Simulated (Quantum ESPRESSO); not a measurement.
**Band extrema and thermoelectric coefficients of NaLaTe2 (invented, started as CuAu-ordered zincblende)**

Aim: where do the bands of NaLaTe2 (invented, started as CuAu-ordered zincblende) have their extrema, how heavy are electrons and holes, and what Seebeck coefficient follows?

Program: Quantum ESPRESSO 7.5. Level of theory: DFT PBEsol, scalar-relativistic, plane waves, GBRV ultrasoft pseudopotentials. Results are calculated unless marked as measured.

## Step 1: The structure

It takes space group P-4m2 (No. 115, tetragonal). Conventional cell: a = 5.348 Å, b = 5.348 Å, c = 7.563 Å, α = 90.00°, β = 90.00°, γ = 90.00°. Nearest to Na lie 4 Te at 3.27 Å. La has 4 Te at 3.27 Å nearest. Nearest to Te lie 2 Na at 3.27 Å and 2 La at 3.27 Å. Farther neighbours and most contacts between anions are not listed.

## Step 2: A first look on a coarse mesh

A cheap first run: it tells metal from semiconductor and sets the mesh and the occupations of what follows.

probe.in reads:

```
 &control
    calculation='scf',
    prefix='x',
    outdir='./tmp',
    pseudo_dir='./pseudo',
    tprnfor=.true.,
    tstress=.true.,
    verbosity='high',
 /
 &system
    ibrav=0,
    nat=4,
    ntyp=3,
    ecutwfc=45.0,
    ecutrho=270.0,
    occupations='smearing',
    smearing='gaussian',
    degauss=0.01,
 /
 &electrons
    conv_thr=1.0d-07,
    mixing_beta=0.7,
    electron_maxstep=100,
 /
ATOMIC_SPECIES
 Na     22.9898  Na.upf
 La    138.9055  La.upf
 Te    127.6000  Te.upf
CELL_PARAMETERS angstrom
     5.348050000    0.000000000    0.000000000
     0.000000000    5.348050000    0.000000000
     0.000000000    0.000000000    7.563290000
ATOMIC_POSITIONS crystal
 Na     0.000000000   0.000000000   0.000000000
 La     0.500000000   0.500000000   0.500000000
 Te     0.000000000   0.500000000   0.250000000
 Te     0.500000000   0.000000000   0.750000000
K_POINTS automatic
 4 4 4 0 0 0
```

The run is started by

```sh
> OMP_NUM_THREADS=1 mpirun -n 4 pw.x -nk 4 -in probe.in > probe.out
```

The log of the run:

```text
Program PWSCF v.7.5

     This program is part of the open-source Quantum ESPRESSO suite
     for quantum simulation of materials; please cite
         "P. Giannozzi et al., J. Phys.:Condens. Matter 21 395502 (2009);
         "P. Giannozzi et al., J. Phys.:Condens. Matter 29 465901 (2017);
         "P. Giannozzi et al., J. Chem. Phys. 152 154105 (2020);
     in publications or presentations arising from this work. More details at

     Message from routine setup:
     using ibrav=0 with symmetry is DISCOURAGED, use correct ibrav instead

     G-vector sticks info
     --------------------
     sticks:   dense  smooth     PW     G-vecs:    dense   smooth      PW
     Sum        2209    1465    421               109507    59589    9213

     Using Slab Decomposition

     bravais-lattice index     =            0
     lattice parameter (alat)  =      10.1063  a.u.
     unit-cell volume          =    1459.8165 (a.u.)^3
     number of atoms/cell      =            4
     number of atomic types    =            3
     number of electrons       =        32.00
     number of Kohn-Sham states=           20
     kinetic-energy cutoff     =      45.0000  Ry
     charge density cutoff     =     270.0000  Ry
     scf convergence threshold =      1.0E-07
     mixing beta               =       0.7000
     number of iterations used =            8  plain     mixing
     Exchange-correlation= SLA  PW   PSX  PSC
                           (   1   4  10   8   0   0   0)

     celldm(1)=  10.106350  celldm(2)=   0.000000  celldm(3)=   0.000000
     celldm(4)=   0.000000  celldm(5)=   0.000000  celldm(6)=   0.000000

     crystal axes: (cart. coord. in units of alat)
               a(1) = (   1.000000   0.000000   0.000000 )
               a(2) = (   0.000000   1.000000   0.000000 )
               a(3) = (   0.000000   0.000000   1.414215 )

     reciprocal axes: (cart. coord. in units 2 pi/alat)
               b(1) = (  1.000000  0.000000  0.000000 )
               b(2) = (  0.000000  1.000000  0.000000 )
               b(3) = (  0.000000  0.000000  0.707106 )

     PseudoPot. # 1 for Na read from file:
     ./pseudo/Na.upf
     Pseudo is Ultrasoft, Zval =  9.0
     Using radial grid of  819 points,  5 beta functions with:
                l(1) =   0
                l(2) =   0
                l(3) =   1
                l(4) =   1
                l(5) =   2
     Q(r) pseudized with  8 coefficients,  rinner =    1.250   1.250   1.250
                                                       1.250   1.250

     PseudoPot. # 2 for La read from file:
     ./pseudo/La.upf
     Pseudo is Ultrasoft + core correction, Zval = 11.0
     Using radial grid of  995 points,  8 beta functions with:
                l(1) =   0
                l(2) =   0
                l(3) =   1
                l(4) =   1
                l(5) =   2
                l(6) =   2
                l(7) =   3
                l(8) =   3
     Q(r) pseudized with  8 coefficients,  rinner =    1.700   1.700   1.700
                                                       1.700   1.700   1.700
                                                       1.700

     PseudoPot. # 3 for Te read from file:
     ./pseudo/Te.upf
     Pseudo is Ultrasoft + core correction, Zval =  6.0
     Using radial grid of  891 points,  5 beta functions with:
                l(1) =   0
                l(2) =   0
                l(3) =   1
                l(4) =   1
                l(5) =   2
     Q(r) pseudized with  6 coefficients,  rinner =    1.800   1.800   1.800
                                                       1.800   1.800

     atomic species   valence    mass     pseudopotential
     Na                9.00    22.98980     Na( 1.00)
     La               11.00   138.90550     La( 1.00)
     Te                6.00   127.60000     Te( 1.00)

      8 Sym. Ops. (no inversion) found

                                    s                        frac. trans.

      isym =  1     identity

 cryst.   s( 1) = (     1          0          0      )
                  (     0          1          0      )
                  (     0          0          1      )

 cart.    s( 1) = (  1.0000000  0.0000000  0.0000000 )
                  (  0.0000000  1.0000000  0.0000000 )
                  (  0.0000000  0.0000000  1.0000000 )

      isym =  2     180 deg rotation - cart. axis [0,0,1]

 cryst.   s( 2) = (    -1          0          0      )
                  (     0         -1          0      )
                  (     0          0          1      )

 cart.    s( 2) = ( -1.0000000  0.0000000  0.0000000 )
                  (  0.0000000 -1.0000000  0.0000000 )
                  (  0.0000000  0.0000000  1.0000000 )

      isym =  3     180 deg rotation - cart. axis [1,1,0]

 cryst.   s( 3) = (     0          1          0      )
                  (     1          0          0      )
                  (     0          0         -1      )

 cart.    s( 3) = (  0.0000000  1.0000000  0.0000000 )
                  (  1.0000000  0.0000000  0.0000000 )
                  (  0.0000000  0.0000000 -1.0000000 )

      isym =  4     180 deg rotation - cart. axis [1,-1,0]

 cryst.   s( 4) = (     0         -1          0      )
                  (    -1          0          0      )
                  (     0          0         -1      )

 cart.    s( 4) = (  0.0000000 -1.0000000  0.0000000 )
                  ( -1.0000000  0.0000000  0.0000000 )
                  (  0.0000000  0.0000000 -1.0000000 )

      isym =  5     inv. 180 deg rotation - cart. axis [0,1,0]

 cryst.   s( 5) = (     1          0          0      )
[...]
cart.    s( 5) = (  1.0000000  0.0000000  0.0000000 )
[...]
isym =  6     inv. 180 deg rotation - cart. axis [1,0,0]

 cryst.   s( 6) = (    -1          0          0      )
[...]
cart.    s( 6) = ( -1.0000000  0.0000000  0.0000000 )
[...]
isym =  7     inv.  90 deg rotation - cart. axis [0,0,-1]

 cryst.   s( 7) = (     0          1          0      )
                  (    -1          0          0      )
                  (     0          0         -1      )

 cart.    s( 7) = (  0.0000000 -1.0000000  0.0000000 )
                  (  1.0000000  0.0000000  0.0000000 )
                  (  0.0000000  0.0000000 -1.0000000 )

      isym =  8     inv.  90 deg rotation - cart. axis [0,0,1]

 cryst.   s( 8) = (     0         -1          0      )
                  (     1          0          0      )
                  (     0          0         -1      )

 cart.    s( 8) = (  0.0000000  1.0000000  0.0000000 )
[...]
k = 0.0000-0.5000 0.1768 (  7434 PWs)   bands (ev):

[...]
3.4128   3.4137   3.4472   3.4664

     occupation numbers
[...]
0.0000   0.0000   0.0000   0.0000

          k = 0.0000-0.5000-0.3536 (  7500 PWs)   bands (ev):

[...]
occupation numbers
[...]
k = 0.2500 0.2500 0.0000 (  7431 PWs)   bands (ev):

[...]
occupation numbers
[...]
k = 0.2500 0.2500 0.1768 (  7464 PWs)   bands (ev):

[...]
occupation numbers
[...]
k = 0.2500 0.2500-0.3536 (  7466 PWs)   bands (ev):

[...]
occupation numbers
[...]
k = 0.2500-0.5000 0.0000 (  7472 PWs)   bands (ev):

[...]
occupation numbers
[...]
k = 0.2500-0.5000 0.1768 (  7434 PWs)   bands (ev):

[...]
occupation numbers
[...]
k = 0.2500-0.5000-0.3536 (  7404 PWs)   bands (ev):

[...]
3.4155   3.4311   3.4548   3.4764

     occupation numbers
[...]
0.0000   0.0000   0.0000   0.0000

          k =-0.5000-0.5000 0.0000 (  7384 PWs)   bands (ev):

[...]
3.4226   3.4231   3.4533   3.4549

     occupation numbers
[...]
0.0000   0.0000   0.0000   0.0000

          k =-0.5000-0.5000 0.1768 (  7464 PWs)   bands (ev):

   -49.5719 -31.4858 -21.6535 -21.6535 -21.6469 -15.0708 -15.0566 -15.0566
    -7.4896  -7.4896   0.0186   0.1893   0.7340   0.8910   0.9728   0.9728
     3.4204   3.4225   3.4345   3.4885

     occupation numbers
     1.0000   1.0000   1.0000   1.0000   1.0000   1.0000   1.0000   1.0000
     1.0000   1.0000   1.0000   1.0000   1.0000   1.0000   1.0000   1.0000
     0.0000   0.0000   0.0000   0.0000

          k =-0.5000-0.5000-0.3536 (  7408 PWs)   bands (ev):

   -49.5719 -31.4858 -21.6535 -21.6535 -21.6469 -15.0709 -15.0566 -15.0566
    -7.4899  -7.4899   0.1587   0.3949   0.5750   0.6071   0.9708   0.9708
     3.4229   3.4234   3.4271   3.5001

     occupation numbers
     1.0000   1.0000   1.0000   1.0000   1.0000   1.0000   1.0000   1.0000
     1.0000   1.0000   1.0000   1.0000   1.0000   1.0000   1.0000   1.0000
     0.0000   0.0000   0.0000   0.0000

     the Fermi energy is     2.2454 ev

!    total energy              =    -250.49204267 Ry
     estimated scf accuracy    <       0.00000005 Ry
     smearing contrib. (-TS)   =      -0.00000000 Ry
     internal energy E=F+TS    =    -250.49204267 Ry

     The total energy is F=E-TS. E is the sum of the following terms:
     one-electron contribution =    -127.82300320 Ry
     hartree contribution      =      69.78910739 Ry
     xc contribution           =     -91.42245650 Ry
     ewald contribution        =    -101.03569035 Ry

     convergence has been achieved in  10 iterations

     negative rho (up, down):  5.761E-02 0.000E+00

     Forces acting on atoms (cartesian axes, Ry/au):

     atom    1 type  1   force =     0.00000000    0.00000000    0.00000000
     atom    2 type  2   force =     0.00000000    0.00000000    0.00000000
     atom    3 type  3   force =     0.00000000    0.00000000    0.02911801
     atom    4 type  3   force =     0.00000000    0.00000000   -0.02911801
     The non-local contrib.  to forces
     atom    1 type  1   force =     0.00000000    0.00000000    0.00000000
     atom    2 type  2   force =     0.00000000    0.00000000    0.00000000
     atom    3 type  3   force =     0.00000000    0.00000000   -0.02182648
     atom    4 type  3   force =     0.00000000    0.00000000    0.02182648
     The ionic contribution  to forces
     atom    1 type  1   force =     0.00000000    0.00000000    0.00000000
     atom    2 type  2   force =    -0.00000000   -0.00000000    0.00000000
     atom    3 type  3   force =    -0.00000000   -0.00000000   -0.55422431
     atom    4 type  3   force =    -0.00000000   -0.00000000    0.55422431
     The local contribution  to forces
     atom    1 type  1   force =    -0.00000000    0.00000000    0.00000000
     atom    2 type  2   force =     0.00000000    0.00000000    0.00000000
     atom    3 type  3   force =    -0.00000000    0.00000000    0.60992228
     atom    4 type  3   force =    -0.00000000   -0.00000000   -0.60992228
     The core correction contribution to forces
[...]
The Hubbard contrib.    to forces
     atom    1 type  1   force =     0.00000000    0.00000000    0.00000000
     atom    2 type  2   force =     0.00000000    0.00000000    0.00000000
     atom    3 type  3   force =     0.00000000    0.00000000    0.00000000
     atom    4 type  3   force =     0.00000000    0.00000000    0.00000000
     The SCF correction term to forces
     atom    1 type  1   force =     0.00000000   -0.00000000    0.00000000
     atom    2 type  2   force =    -0.00000000    0.00000000   -0.00000000
     atom    3 type  3   force =    -0.00000000    0.00000000    0.00019211
     atom    4 type  3   force =    -0.00000000    0.00000000   -0.00019211

     Total force =     0.041179     Total SCF correction =     0.000272

     Computing stress (Cartesian axis) and pressure

     negative rho (up, down):  5.761E-02 0.000E+00
          total   stress  (Ry/bohr**3)                   (kbar)     P=      -34.74
  -0.00023874  -0.00000000   0.00000000          -35.12       -0.00        0.00
  -0.00000000  -0.00023874   0.00000000           -0.00      -35.12        0.00
   0.00000000   0.00000000  -0.00023094            0.00        0.00      -33.97

     kinetic stress (kbar)   2965.23      0.00      0.00
                                0.00   2965.23      0.00
                                0.00      0.00   2957.07

     local   stress (kbar)   5059.74      0.00      0.00
                                0.00   5059.74      0.00
                                0.00      0.00   5115.45

     nonloc. stress (kbar)  -5671.57      0.00      0.00
                                0.00  -5671.57      0.00
                                0.00      0.00  -5668.15

     hartree stress (kbar)   2347.57     -0.00      0.00
                               -0.00   2347.57     -0.00
                                0.00     -0.00   2337.49

     exc-cor stress (kbar)   4986.78      0.00     -0.00
                                0.00   4986.78     -0.00
                               -0.00     -0.00   4986.58

     corecor stress (kbar)  -6342.34     -0.00      0.00
                               -0.00  -6342.34      0.00
                                0.00      0.00  -6342.12

     ewald   stress (kbar)  -3380.52      0.00      0.00
                                0.00  -3380.52      0.00
                                0.00      0.00  -3420.29

     hubbard stress (kbar)      0.00      0.00      0.00
                                0.00      0.00      0.00
[...]
DFT-D   stress (kbar)      0.00      0.00      0.00
[...]
XDM     stress (kbar)      0.00      0.00      0.00
[...]
dft-nl  stress (kbar)      0.00      0.00      0.00
                                0.00      0.00      0.00
                                0.00      0.00      0.00

     TS-vdW  stress (kbar)      0.00      0.00      0.00
                                0.00      0.00      0.00
                                0.00      0.00      0.00

     MDB     stress (kbar)      0.00      0.00      0.00
                                0.00      0.00      0.00
                                0.00      0.00      0.00

     3D-RISM stress (kbar)      0.00      0.00      0.00
                                0.00      0.00      0.00
                                0.00      0.00      0.00

     Writing all to output data dir ./tmp/x.save/ :
     XML data file, charge density, pseudopotentials, collected wavefunctions

   JOB DONE.
```

The job ended after 25 s (4 MPI ranks of Arm Neoverse V2, shared host; peak memory 0.37 GiB; 99 s of CPU time).

A gap read on the k-mesh alone can miss the band edges.

Numbers from this step:

- free energy: -3408.1179 eV
- energy per atom: -852.0295 eV
- volume per atom: 54.08 Å³
- pressure: -3.474 GPa
- gap on the ground-state mesh: 1.875 eV

Force by atom:

```tsv
atom	x (eV/Å)	y (eV/Å)	z (eV/Å)	size
Na1	0.000	0.000	0.000	0.000
La2	0.000	0.000	0.000	0.000
Te3	0.000	0.000	0.749	0.749
Te4	0.000	0.000	-0.749	0.749
```

The cell starts stretched (-3.5 GPa), and the mesh shows a gap of 1.87 eV.

(Part 1 of 7 ends here.)

[Launcher and loader lines and one remark on files are left out of these logs.]

[Logs are printed without paths, hosts, clocks, repeated set-up lines and the standing remarks that a program may print on its own settings, such as how far it seeks lower states.]

[Hosts, paths, dates, database ids (printed as entryN), source tags and the programs' standing remarks are cut or masked in the printed files.]
